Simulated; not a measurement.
# Barriers and T(E) in SiC/Cd, part 3 of 4

Is SiC/Cd a contact for electrons or for holes? The semiconductor is SiC zinc blende(111), undoped, with its far face capped by hydrogen, and the metal is Cd hcp(0001), in direct contact. After relaxation the nearest pair at the metal is Cd–Si at 3.07 Å, at a slant. The common net has a side of 3.097 Å, which strains the semiconductor by +0.0 % and the metal by +2.2 %, against typed lattice constants near PBE's. The first steps treat the bulk crystals alone.

PBE DFT, plane waves, PAW files (the session's first sound run).

So far. Step 4 (Relaxing the interfaces): The largest force component on a free atom ends at 0.0051 eV/Å. At one or more of this run's solves the program warned of density in the dipole ramp over its bound, where dipole, forces and levels can be off.

## (5) The contact's transmission, atomic planes in the barrier 6, gap between the electrodes 10.09 Å

This step: PBE DFT, plane waves, PAW files; ballistic transmission by layer matching between semi-infinite leads.

System of this step: SiC/Cd. The cell holds 33 atoms: 10 C, 10 Si, 12 Cd and 1 H. Its edges and angles: a = 3.097 Å, b = 3.097 Å, c = 71.963 Å, α = 90.0°, β = 90.0°, γ = 120.0°. Regions: left electrode, 14 atoms (7 C and 7 Si); barrier, 6 atoms (3 C and 3 Si); right electrode, 12 atoms (12 Cd). Vacuum lies along c.

The semiconductor is one lead and the metal the other. The lead's open channels mark its band edges against the Fermi level.

input.yaml

```yaml
crystal:
  lattice:
    - [3.097, 0.0, 0.0]
    - [-1.5485, 2.6820806755, 0.0]
    - [0.0, 0.0, 71.9627910231]
  atoms:
    - { symbol: C, position: [0.66666667, 0.33333333, 0.1125581691] }
    - { symbol: Si, position: [0.0, 0.0, 0.1213420048] }
    - { symbol: C, position: [0.0, 0.0, 0.1476967788] }
    - { symbol: Si, position: [0.33333333, 0.66666667, 0.1564806146] }
    - { symbol: C, position: [0.33333333, 0.66666667, 0.1828353886] }
    - { symbol: Si, position: [0.66666667, 0.33333333, 0.1916192243] }
    - { symbol: C, position: [0.66666667, 0.33333333, 0.2179739984] }
    - { symbol: Si, position: [0.0, 0.0, 0.2267578341] }
    - { symbol: C, position: [0.0, 0.0, 0.2531126081] }
    - { symbol: Si, position: [0.33333333, 0.66666667, 0.2618964438] }
    - { symbol: C, position: [0.33333333, 0.66666667, 0.2882512179] }
    - { symbol: Si, position: [0.66666667, 0.33333333, 0.2970350536] }
    - { symbol: C, position: [0.66666667, 0.33333333, 0.3233844036] }
    - { symbol: Si, position: [0.0, 0.0, 0.3321634105] }
    - { symbol: C, position: [0.0, 0.0, 0.3585221744] }
    - { symbol: Si, position: [0.33333333, 0.66666667, 0.3672868137] }
    - { symbol: C, position: [0.33333333, 0.66666667, 0.3936704005] }
    - { symbol: Si, position: [0.66666667, 0.33333333, 0.4024028321] }
    - { symbol: C, position: [0.66666667, 0.33333333, 0.4288591445] }
    - { symbol: Si, position: [0.0, 0.0, 0.437724288] }
    - { symbol: Cd, position: [0.33333333, 0.66666667, 0.472386059] }
    - { symbol: Cd, position: [0.0, 0.0, 0.50801799] }
    - { symbol: Cd, position: [0.33333333, 0.66666667, 0.5436828423] }
    - { symbol: Cd, position: [0.0, 0.0, 0.5835766941] }
    - { symbol: Cd, position: [0.33333333, 0.66666667, 0.6234705459] }
    - { symbol: Cd, position: [0.0, 0.0, 0.6633643976] }
    - { symbol: Cd, position: [0.33333333, 0.66666667, 0.7032582494] }
    - { symbol: Cd, position: [0.0, 0.0, 0.7431521011] }
    - { symbol: Cd, position: [0.33333333, 0.66666667, 0.7830459529] }
    - { symbol: Cd, position: [0.0, 0.0, 0.8229398047] }
    - { symbol: Cd, position: [0.33333333, 0.66666667, 0.8628336564] }
    - { symbol: Cd, position: [0.0, 0.0, 0.9027275082] }
    - { symbol: H, position: [0.66666667, 0.33333333, 0.0972724918] }
kpoints:
  mp_grid: { grid: [12, 12, 1] }
scf:
  occupations: { method: fermi_dirac, width: 0.1 }
  max_iter: 150
hamiltonian:
  xc: pbe
efield:
  axis: 3
  dipole_correction: true
output:
  transmission:
    kmesh: [18, 18]
    e_range: [-2.5, 2.5]
    de: 0.05
    leads: [[5, 7], [26, 28]]
  dos: { projected: true, e_range: [-6, 5], de: 0.05 }
  write_potential: true
  write_density: true
  volumetric_format: npy
  elf: true
```

Command:

```bash
> dft run input.yaml --threads 4 --pin off --max-ram 16384MiB --backend cpu --events-out ev --progress --plain --runs-dir out
```

Numbers of over 12 decimals in the logs are rounded to 6 here.

The program printed:

```text
[...]
Crystal: 33 atoms, lattice volume = 597.752 Å³
Basis set: ecut = 420 eV, 11629 PW (Γ)
Bands: 194, of which v1, the nominal top of the filled ones, is band 161 counted from 1 (160 counted from 0)
Symmetry: 6 space group operations
[...]
k-points: 19 of 144 (time reversal used)
[...]
SCF iter   1: F=—  HF=-107940.053965 eV  |F-HF|=—  |Δ(HF+E_count)|=         —  Δρ=2.53e-3  dr2=2.46e0  ethr=1.77e-3  p=-0.066 e·Å  D=-2.01e-2 V/Å  ΔV_dip=1.45 eV  dr2_dipole=5.34e-1  V_vac-E_F(+/−)=3.53/2.14 eV  ⟨swp⟩=7.2  Hψ=15431  notcnv=0  defer=212
[...]
SCF iter  15: F=-107940.003101 eV  HF=-107940.003101 eV  |F-HF|=2.08e-8  |Δ(HF+E_count)|=   1.61e-8  Δρ=1.52e-6  dr2=3.07e-8  ethr=3.12e-11  p=-0.034 e·Å  D=-1.04e-2 V/Å  ΔV_dip=0.75 eV  dr2_dipole=1.47e-10  V_vac-E_F(+/−)=3.76/3.07 eV  ⟨swp⟩=16.2  Hψ=14419  notcnv=0
[...]
SCF 1 converged in 15 iterations: F = -107940.003101 eV  dr2 = 3.07e-8
[...]
transmission: 202 of 1998 steps passed
transmission: 402 of 1998 steps passed
[...]
transmission: 1998 of 1998 steps passed
WARN: The output density's exchange-correlation potential varies sharply where the density is thin. Do not read a vacuum level from v_tot or v_xc, or from such a field of the output density. On a cell that repeats whose density bears no net charge and no dipole along the vacuum's axis use v_es (v_loc + v_h of the components); under efield.dipole_correction with no amplitude use v_es + v_field, which holds any externa [...]
SCF converged after 15 iterations
Free energy (F): -107940.003101 eV
[...]
Internal energy: -107939.851514 eV  (E = F + TS)
E sigma→0 (E₀):  -107939.927307 eV
Entropy (-TS):   -0.151587 eV (-4.594 meV/atom)
Fermi energy:    9.333595 eV
Dipole field:    D = -0.010414 V/Å  (p = -0.034403 e·Å, saw-weighted, corrected)
Work function:   Φ+ = 3.7635 eV (in doubt: plateau slope 4.1e-1 eV/Å)   Φ− = 3.0735 eV
[...]
--- Band table (eV; the first three rows and the last of 19) ---
  k-point 0: bands = [... 157 lower, 8.0042, 8.1225, 8.1225, 8.2473, 8.2473, 8.7643, 9.7650, 10.7624, ... 29 higher]
  k-point 1: bands = [... 157 lower, 7.8942, 7.9243, 8.0668, 8.0775, 8.1757, 8.9169, 9.9099, 10.8962, ... 29 higher]
  k-point 2: bands = [... 157 lower, 7.7148, 7.8537, 7.9133, 7.9656, 8.4950, 9.3673, 10.3302, 11.2782, ... 29 higher]
  k-point 18: bands = [... 157 lower, 9.5853, 9.7328, 9.7431, 9.9030, 9.9203, 10.0282, 10.1736, 10.3089, ... 29 higher]
--- Transmission ---
  basis      : 73 plane waves across, 54 finite elements along
  points     : 37, standing for a mesh of 18 x 18
  energies   : 101 from -2.500000 to 2.500000 eV about the Fermi level, 0.050000 eV apart; the leads are filled to 0.000000 eV, and channels, transmission and decay are at 0.000000 eV
  crystal 0  : C1Si1, at the sites [5, 7], period 2.5287 Å, over 24.02 Å; its Hamiltonian steps by up to 7.4 meV
    offset         : up to 0.0000 Å between an atom of the period and one for which it stands
    channels       : 0.000000e0 a spin
    conductance    : none, the energies end too early or step too widely for 300 K: set another output.transmission.e_range or a lower de, or, where they end at an eighth of basis.ecutwfc, a higher one
    slowest decay  : 0.1268 /Å at (0.5000, 0.0000)
  crystal 1  : Cd2, at the sites [26, 28], period 5.7417 Å, over 28.71 Å; its Hamiltonian steps by up to 9.7 meV
[...]
channels       : 7.191358e-1 a spin
[...]
slowest decay  : 0.0318 /Å at (0.2778, 0.1667)
  junction   : crystal 0 to crystal 1, 19.48 to 49.17 Å
    transmission   : 0.000000e0 a spin
[...]
```

It took 5 min on 4 threads of Arm Neoverse V1, shared host; peak memory 3.8 GiB; 20 min of CPU time.

Numbers from this step:

| Quantity | Value |
| --- | --- |
| free energy | -107940.0031 eV |
| Fermi energy | 9.334 eV |
| level to which the leads are filled | 0 eV from the Fermi level |
| transmission at the Fermi level (a spin, zone mean) | 0 |
| channels of the lower lead | 0 |
| channels of the upper lead | 0.7191 |
| potential step in the lower lead | 7.4 meV |
| potential step in the upper lead | 9.7 meV |

One spin. Table of transmission, zone mean by energy, zero at the Fermi level:

| energy (eV) | transmission, zone mean |
| --- | --- |
| -2.450 | 0.438 |
| -2.400 | 0.430 |
| -2.200 | 0.300 |
| -2.000 | 0.235 |
| -1.800 | 0.150 |
| -1.600 | 0.107 |
| -1.400 | 0.0758 |
| -1.200 | 0.0129 |
| -1.000 | 0 |
| -0.800 | 0 |
| -0.600 | 0 |
| -0.400 | 0 |
| -0.200 | 0 |
| 0.000 | 0 |
| 0.200 | 0 |
| 0.400 | 0.00742 |
| 0.600 | 0.0234 |
| 0.800 | 0.0407 |
| 1.000 | 0.0620 |
| 1.200 | 0.114 |
| 1.400 | 0.185 |
| 1.600 | 0.220 |
| 1.800 | 0.244 |
| 2.000 | 0.324 |
| 2.200 | 0.370 |
| 2.400 | 0.399 |

One spin. Table of open channels, zone mean by energy, zero at the Fermi level:

| energy (eV) | lower lead | upper lead |
| --- | --- | --- |
| -2.400 | 1.35 | 0.744 |
| -2.200 | 1.10 | 0.744 |
| -2.000 | 0.769 | 0.790 |
| -1.800 | 0.583 | 0.781 |
| -1.600 | 0.435 | 0.799 |
| -1.400 | 0.287 | 0.762 |
| -1.200 | 0.0648 | 0.818 |
| -1.000 | 0 | 0.762 |
| -0.800 | 0 | 0.781 |
| -0.600 | 0 | 0.762 |
| -0.400 | 0 | 0.688 |
| -0.200 | 0 | 0.664 |
| 0.000 | 0 | 0.719 |
| 0.200 | 0 | 0.904 |
| 0.400 | 0.0278 | 0.892 |
| 0.600 | 0.0648 | 0.855 |
| 0.800 | 0.120 | 1.11 |
| 1.000 | 0.176 | 1.06 |
| 1.200 | 0.213 | 1.13 |
| 1.400 | 0.306 | 1.17 |
| 1.600 | 0.343 | 1.13 |
| 1.800 | 0.361 | 1.30 |
| 2.000 | 0.509 | 1.23 |
| 2.200 | 0.565 | 1.29 |
| 2.400 | 0.602 | 1.35 |

Projected DOS an atom over height of the atomic layer and energy from the Fermi level. Layers: H C Si C Si C Si C Si C Si C Si C Si C Si C Si C Si Cd Cd Cd Cd Cd Cd Cd Cd Cd Cd Cd Cd; projections on atoms miss part of the total, and the computed bands can run out at the top of the range; a column is the mean of 3 neighbouring layers, the last of those left over.

Values in states/eV, 22 rows by 11 columns, each cell a mean:
```
0.250 0.242 0.317 0.263 0.320 0.273 0.303 0.035 0.029 0.026 0.023
0.268 0.299 0.359 0.304 0.350 0.289 0.324 0.037 0.033 0.040 0.031
0.236 0.295 0.363 0.309 0.355 0.272 0.319 0.044 0.036 0.032 0.033
0.179 0.175 0.225 0.194 0.239 0.198 0.274 0.045 0.043 0.038 0.049
0.157 0.145 0.151 0.129 0.149 0.141 0.220 0.066 0.054 0.054 0.053
0.064 0.117 0.139 0.121 0.144 0.117 0.181 0.084 0.080 0.086 0.090
0.029 0.077 0.078 0.071 0.079 0.080 0.162 0.118 0.106 0.109 0.109
0.014 0.051 0.066 0.055 0.068 0.057 0.123 0.124 0.147 0.132 0.141
0.004 0.020 0.036 0.032 0.035 0.030 0.130 0.184 0.167 0.170 0.166
0.000 0.002 0.004 0.004 0.006 0.018 0.158 0.212 0.179 0.179 0.162
0.000 0.000 0.000 0.000 0.001 0.013 0.118 0.129 0.099 0.092 0.098
0.004 0.004 0.002 0.002 0.003 0.017 0.116 0.110 0.136 0.143 0.150
0.097 0.100 0.067 0.115 0.060 0.087 0.123 0.133 0.173 0.175 0.191
0.192 0.322 0.237 0.370 0.220 0.315 0.215 0.170 0.225 0.234 0.236
0.268 0.527 0.353 0.505 0.353 0.490 0.339 0.247 0.242 0.226 0.226
0.335 0.631 0.419 0.612 0.427 0.599 0.386 0.213 0.250 0.263 0.279
0.320 0.626 0.462 0.609 0.462 0.613 0.419 0.209 0.270 0.274 0.283
0.360 0.645 0.491 0.598 0.449 0.606 0.462 0.253 0.212 0.222 0.228
0.288 0.583 0.457 0.567 0.486 0.582 0.459 0.165 0.221 0.191 0.234
0.360 0.507 0.377 0.466 0.395 0.484 0.428 0.187 0.262 0.276 0.261
0.300 0.364 0.338 0.400 0.329 0.412 0.389 0.238 0.198 0.202 0.183
0.417 0.316 0.317 0.364 0.319 0.390 0.365 0.161 0.180 0.172 0.185
```
Columns: height of the atomic layer (Å) from 7.94 to 62.1 (not evenly spaced); rows upwards: energy from the Fermi level (eV) from -6 to 5.

Valence density in the ca plane at fractional y = 0.000, with atoms of Si and C and Cd within 0.2 Å of it. It is the smooth field of the valence electrons, not physical close to the nuclei.

Ten steps, logarithmic in the rise over the least value, from '0' (0 e/Å³) to '9' (23 e/Å³), each cell a mean:
```
23444310000000001110111000000026897410000000
12233210001110001221111001100013564200011000
01122110112221011221100012210001221000122100
00011111123321111221000023321000000000133210
00111111122221111221100012321000110000123210
11222210011111001222110011110012342100111100
22344210000000001111111000000025786310000000
23444310000000001100111000000136998410000000
```
Columns run along c (16.0 Å, from fractional 0.34 to 0.57 of the cell), rows up along a (3.1 Å). Atoms in or near the plane, at fractional coordinates: C at (0.36, 0.00), Si at (0.44, 0.00), Cd at (0.51, 0.00).

ELF in the ca plane at fractional y = 0.000, with atoms of Si and C and Cd within 0.2 Å of it. It is the smooth field of the valence electrons, not physical close to the nuclei.

Ten even steps from '0' (0.02) to '9' (0.92), each cell a mean:
```
99635741000000013322488532222224785312222222
67789841123431125775576321112212443212211121
23578732368874235787432212211221221121122111
00134324579985345775311122321222112221123211
11356533579984345776322112221222111221122211
35689841246753125787554211111212332112111111
78768841001211014543487422122223564212222222
99503741000000012214499632222225896312333322
```
Columns run along c (16.0 Å, from fractional 0.34 to 0.57 of the cell), rows up along a (3.1 Å). Atoms in or near the plane, at fractional coordinates: C at (0.36, 0.00), Si at (0.44, 0.00), Cd at (0.51, 0.00).

Electrostatic potential energy in the ca plane at fractional y = 0.000, with atoms of Si and C and Cd within 0.2 Å of it. With pseudopotentials it is smooth inside the atoms' cores, unlike the true potential.

Values in eV, 5 rows by 16 columns, each cell a mean:
```
 13  13  13  13  13  13  12  -1 -34  -4 -22  10  12  10   9 -20
 13  13  13  13  13  13  12   9   2   9   5   6   9   4   9   5
 13  13  13  13  13  13  12   9   9  11   3   3   7   0   9   8
 13  13  13  13  13  13  12   7  -7   7   2   8  10   6   9  -1
 13  13  13  13  13  13  12  -5 -40 -10 -32  10  12  10   9 -26
```
Columns run along c (16.0 Å, from fractional 0.01 to 0.23 of the cell; values clipped at the 3rd and 97th percentile), rows up along a (3.1 Å). Atoms in or near the plane, at fractional coordinates: Si at (0.12, 0.00), C at (0.15, 0.00), Si at (0.23, 0.00).

The semiconductor's channels close between -1.15 and +0.25 eV. In the worse lead the potential repeats within 9.7 meV, which the program lets pass. At one or more of this run's solves the program warned of density in the dipole ramp over its bound, where dipole, forces and levels can be off.

[end of part 3 of 4]

[Logs are printed without paths, hosts, clocks, repeated set-up lines and the standing remarks that a program may print on its own settings, such as how far it seeks lower states.]

[Hosts, paths, dates, database ids (printed as entryN), source tags and the programs' standing remarks are cut or masked in the printed files.]
